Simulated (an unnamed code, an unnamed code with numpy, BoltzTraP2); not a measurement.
# HfO2 (invented, started as CdI2): band edges, effective masses and transport, part 3 of 4

Wanted: the gap, valleys, effective masses and constant-relaxation-time transport of HfO2 (invented, started as CdI2).

unnamed code; DFT PBEsol, scalar-relativistic, plane waves, PAW.

So far. Step 6 (Band mesh and path): On this path the gap is indirect, 4.74 eV, with the valence top between K and Γ and the conduction bottom at M. The least direct gap is 5.01 eV. Step 9 (Effective masses): The refined gap is 4.725 eV, 61 meV under the value on the ground-state mesh, which misses an extremum. Spin–orbit coupling is left out, and with these heavy atoms it can move the edges and change the masses.

## (10) Transport from the interpolated bands

The bands are interpolated by star functions and summed on a fine mesh. With rigid bands and one relaxation time τ, the Seebeck coefficient is free of τ and the conductivities scale with it.

This step: DFT PBEsol, scalar-relativistic, plane waves, PAW (unnamed code with numpy post-processing).

Numbers from this step:

```yaml
hole_density_of_states_mass_at_300_k: 10.3 m_e, all valleys
electron_density_of_states_mass_at_300_k: 5.28 m_e, all valleys; rough where light
gap_used: 4.725 eV
```

Rigid bands, constant relaxation time; rows that the mesh does not resolve are left out; y agrees with x. Transport, by row, the first 40 of 48 rows:

```
T (K)  doping (cm^-3, + holes)  mu - E_VBM (eV)  S x (uV/K)  S z (uV/K)  sigma/tau x (1/(Ω m s))  sigma/tau z (1/(Ω m s))  kappa_e/tau x (W/(m K s))  kappa_e/tau z (W/(m K s))  S² sigma/tau x (W/(m K² s))  S² sigma/tau z (W/(m K² s))  R_H, B along z (cm³/C)  Lorenz number (1e-8 V²/K²)  conductivity mass (m_e)  minority/majority carriers  mean S with tau ~ 1/DOS (uV/K)
  300                 -1.00e21             4.78      -153.8      -139.2                  1.79e19                  4.98e18                    1.21e14                    3.14e13                      4.24e11                      9.66e10                -0.00373                        2.24                     2.07                    4.10e-81                           -90.9
  300                 -3.00e20            4.732      -236.4      -223.3                  5.49e18                  1.60e18                    3.55e13                    9.34e12                      3.07e11                      8.00e10                 -0.0138                        2.13                     2.01                    8.70e-80                          -171.6
  300                 -1.00e20            4.699      -324.1      -311.7                  1.85e18                  5.46e17                    1.17e13                    3.09e12                      1.94e11                      5.31e10                 -0.0425                        2.08                     1.99                    9.60e-79                          -258.4
  300                 -3.00e19            4.666      -425.3      -413.2                  5.55e17                  1.65e17                    3.48e12                    9.23e11                      1.00e11                      2.82e10                  -0.143                        2.06                     1.99                    1.10e-77                          -359.1
  300                 -1.00e19            4.637      -519.2      -507.2                  1.85e17                  5.52e16                    1.16e12                    3.07e11                      5.00e10                      1.42e10                   -0.43                        2.05                     1.99                    1.10e-76                          -452.9
  300                 -3.00e18            4.606      -622.7      -610.7                  5.56e16                  1.66e16                    3.47e11                    9.22e10                      2.16e10                       6.18e9                   -1.44                        2.05                     1.98                    1.20e-75                          -556.4
  300                 -1.00e18            4.577      -717.3      -705.3                  1.85e16                  5.53e15                    1.16e11                    3.07e10                       9.54e9                       2.75e9                   -4.31                        2.05                     1.98                    1.10e-74                            -651
  300                 -1.00e17            4.518      -915.7      -903.7                  1.85e15                  5.53e14                    1.16e10                     3.07e9                       1.55e9                       4.51e8                   -43.1                        2.05                     1.98                    1.10e-72                          -849.3
  300                  1.00e17           0.2332       996.4       983.8                  1.40e15                  4.62e14                     7.45e9                     2.06e9                       1.39e9                       4.48e8                    43.3                        1.73                     2.59                    1.10e-72                           936.9
  300                  1.00e18           0.1737         798       785.4                  1.40e16                  4.62e15                    7.45e10                    2.06e10                       8.92e9                       2.85e9                    4.33                        1.73                     2.59                    1.10e-74                           738.5
  300                  3.00e18           0.1453       703.4       690.8                  4.20e16                  1.39e16                    2.23e11                    6.17e10                      2.08e10                       6.62e9                    1.44                        1.73                     2.59                    1.20e-75                           643.9
  300                  1.00e19           0.1141       599.7       587.1                  1.40e17                  4.62e16                    7.45e11                    2.06e11                      5.04e10                      1.59e10                   0.433                        1.73                     2.59                    1.10e-76                           540.3
  300                  3.00e19           0.0855       505.3       492.6                  4.20e17                  1.38e17                    2.23e12                    6.17e11                      1.07e11                      3.36e10                   0.144                        1.73                     2.59                    1.20e-77                           446.1
  300                  1.00e20           0.0537       402.4       389.5                  1.40e18                  4.60e17                    7.44e12                    2.05e12                      2.26e11                      6.98e10                  0.0429                        1.73                      2.6                    1.00e-78                             344
  300                  3.00e20           0.0234       310.1       296.6                  4.16e18                  1.37e18                    2.22e13                    6.11e12                      4.00e11                      1.20e11                  0.0141                        1.74                     2.62                    1.10e-79                           253.9
  300                  1.00e21          -0.0141       213.6       198.2                  1.36e19                  4.39e18                    7.32e13                    1.98e13                      6.21e11                      1.72e11                 0.00398                        1.75                     2.67                    7.40e-81                             165
  600                 -1.00e21            4.737      -244.4      -226.8                  1.70e19                  4.29e18                    1.95e14                    4.48e13                      1.01e12                      2.21e11                -0.00265                        1.89                     2.21                    4.10e-40                            -173
  600                 -3.00e20            4.665      -341.2      -322.9                  5.16e18                  1.34e18                    5.94e13                    1.38e13                      6.00e11                      1.39e11                -0.00973                         1.9                     2.18                    5.40e-39                          -265.8
  600                 -1.00e20            4.606      -433.6      -415.1                  1.73e18                  4.51e17                    1.99e13                    4.65e12                      3.24e11                      7.77e10                   -0.03                         1.9                     2.17                    5.20e-38                          -357.1
  600                 -3.00e19            4.542      -536.5        -518                  5.18e17                  1.36e17                    5.98e12                    1.40e12                      1.49e11                      3.65e10                  -0.101                         1.9                     2.16                    5.90e-37                          -459.7
  600                 -1.00e19            4.485        -631      -612.5                  1.73e17                  4.54e16                    1.99e12                    4.67e11                      6.88e10                      1.70e10                  -0.304                         1.9                     2.16                    5.30e-36                            -554
  600                 -3.00e18            4.423      -734.6      -716.1                  5.19e16                  1.36e16                    5.98e11                    1.40e11                      2.80e10                       6.98e9                   -1.01                         1.9                     2.16                    5.90e-35                          -657.6
  600                 -1.00e18            4.366      -829.3      -810.8                  1.73e16                  4.54e15                    1.99e11                    4.67e10                      1.19e10                       2.98e9                   -3.04                         1.9                     2.16                    5.30e-34                          -752.3
  600                 -1.00e17            4.247       -1028       -1009                  1.73e15                  4.54e14                    1.99e10                     4.67e9                       1.83e9                       4.62e8                   -30.4                         1.9                     2.16                    5.30e-32                          -950.7
  600                  1.00e17           0.5238        1071        1049                  1.25e15                  3.58e14                     9.91e9                     2.41e9                       1.44e9                       3.94e8                    32.9                        1.29                     2.95                    5.30e-32                            1043
  600                  1.00e18           0.4047       872.3       850.9                  1.25e16                  3.58e15                    9.91e10                    2.41e10                       9.54e9                       2.59e9                    3.29                        1.29                     2.95                    5.30e-34                             845
  600                  3.00e18           0.3479       777.6       756.2                  3.76e16                  1.07e16                    2.97e11                    7.22e10                      2.28e10                       6.14e9                     1.1                        1.29                     2.95                    5.90e-35                           750.3
  600                  1.00e19           0.2856       673.8       652.5                  1.25e17                  3.58e16                    9.91e11                    2.41e11                      5.70e10                      1.52e10                   0.329                        1.29                     2.95                    5.30e-36                           646.6
  600                  3.00e19           0.2287       579.2       557.9                  3.76e17                  1.07e17                    2.97e12                    7.21e11                      1.26e11                      3.34e10                    0.11                        1.29                     2.95                    5.90e-37                           552.1
  600                  1.00e20           0.1659       475.6       454.2                  1.25e18                  3.56e17                    9.90e12                    2.40e12                      2.83e11                      7.35e10                  0.0327                        1.29                     2.95                    5.30e-38                           448.9
  600                  3.00e20           0.1078       381.2       359.7                  3.75e18                  1.06e18                    2.97e13                    7.20e12                      5.44e11                      1.37e11                  0.0108                         1.3                     2.97                    5.70e-39                           355.7
  600                  1.00e21           0.0408       278.4       256.7                  1.24e19                  3.44e18                    9.87e13                    2.39e13                      9.58e11                      2.27e11                 0.00312                        1.31                        3                    4.70e-40                           256.9
  900                 -1.00e21            4.675      -290.8      -269.8                  1.58e19                  3.70e18                    2.15e14                    4.17e13                      1.34e12                      2.69e11                -0.00157                        1.48                     2.39                    2.90e-26                          -233.1
  900                 -3.00e20            4.575        -392      -370.8                  4.80e18                  1.14e18                    6.56e13                    1.29e13                      7.37e11                      1.57e11                 -0.0059                        1.49                     2.36                    3.60e-25                          -330.2
  900                 -1.00e20            4.488      -485.9      -464.6                  1.60e18                  3.82e17                    2.20e13                    4.35e12                      3.79e11                      8.26e10                 -0.0183                        1.49                     2.36                    3.30e-24                            -423
  900                 -3.00e19            4.394      -589.4        -568                  4.82e17                  1.15e17                    6.60e12                    1.31e12                      1.67e11                      3.71e10                 -0.0617                         1.5                     2.35                    3.70e-23                            -526
  900                 -1.00e19            4.308        -684      -662.6                  1.61e17                  3.84e16                    2.20e12                    4.37e11                      7.51e10                      1.69e10                  -0.186                         1.5                     2.35                    3.30e-22                          -620.5
  900                 -3.00e18            4.215      -787.7      -766.3                  4.82e16                  1.15e16                    6.60e11                    1.31e11                      2.99e10                       6.76e9                   -0.62                         1.5                     2.35                    3.70e-21                          -724.2
  900                 -1.00e18             4.13      -882.3        -861                  1.61e16                  3.84e15                    2.20e11                    4.37e10                      1.25e10                       2.85e9                   -1.86                         1.5                     2.35                    3.30e-20                          -818.8
  900                 -1.00e17            3.951       -1081       -1059                  1.61e15                  3.84e14                    2.20e10                     4.37e9                       1.88e9                       4.31e8                   -18.6                         1.5                     2.35                    3.30e-18                           -1017
```

Mean of the diagonal. The Seebeck coefficient by p-type doping:

```
p-type doping (cm^-3)  300 K (μV/K)  600 K (μV/K)  900 K (μV/K)
               1.0e17           992          1064          1093
               1.0e18           794           865           895
               3.0e18           699           770           800
               1.0e19           596           667           696
               3.0e19           501           572           602
               1.0e20           398           468           498
               3.0e20           306           374           403
               1.0e21           208           271           299
```

The density of states has structure finer than the step of the table below, so its rows give means over 0.2 eV, whole bins alone (the curve runs from -1.5 to 6.22 eV). Peaks (eV: height): -1.46: 8.24, -1.02: 4.13, -0.10: 4.47, 5.10: 5.75, 6.14: 5.16.

Density of states against energy, zero at the valence-band maximum; means over each step:

```
energy (eV)  density of states (states/eV/cell)
       -1.4                                6.35
       -1.2                                4.97
       -1.0                                2.69
       -0.8                                1.20
       -0.6                                2.35
       -0.4                                3.66
       -0.2                                3.82
        0.0                                1.33
        0.2                                   0
        0.4                                   0
        0.6                                   0
        0.8                                   0
        1.0                                   0
        1.2                                   0
        1.4                                   0
        1.6                                   0
        1.8                                   0
        2.0                                   0
        2.2                                   0
        2.4                                   0
        2.6                                   0
        2.8                                   0
        3.0                                   0
        3.2                                   0
        3.4                                   0
        3.6                                   0
        3.8                                   0
        4.0                                   0
        4.2                                   0
        4.4                                   0
        4.6                                   0
        4.8                                1.34
        5.0                                4.04
        5.2                                3.61
        5.4                                1.66
        5.6                                1.04
        5.8                                1.56
        6.0                                3.80
```

Settings: bands on 18×18×10 points, 1871 star functions (5 a point), sums on 99×99×50; no shift of the gap.

The thermal density-of-states mass of electrons, 5.3 mₑ, agrees with 5.0 mₑ from the curvature and the valley count.

Wall times in the study that this comes from, which may hold more runs than are used here (unnamed code, PBEsol, HfO2, 3 atoms, cutoff 420 eV), all on 2 threads of Arm Neoverse V1, shared host:

| run | k-mesh | dense mesh | runs | wall time |
| --- | --- | --- | --- | --- |
| SCF | 9×9×4 | – | 1 | 1.3 s |
| cell relaxation | 9×9×4 | – | 1 | 10 s |
| cell relaxation | 9×9×6 | – | 2 | 8 to 26 s each |
| SCF, dense-mesh levels and bands, from a saved state | 9×9×6 | 18×18×10 | 1 | 8.3 s |
| SCF and states at listed k-points, from a saved state | 9×9×6 | – | 3 | 2.1 to 4.7 s each |

[end of part 3 of 4]

[Launcher and loader lines and one remark on files are left out of these logs.]

[Logs are printed without paths, hosts, clocks, repeated set-up lines and the standing remarks that a program may print on its own settings, such as how far it seeks lower states.]

[Hosts, paths, dates, database ids (printed as entryN), source tags and the programs' standing remarks are cut or masked in the printed files.]
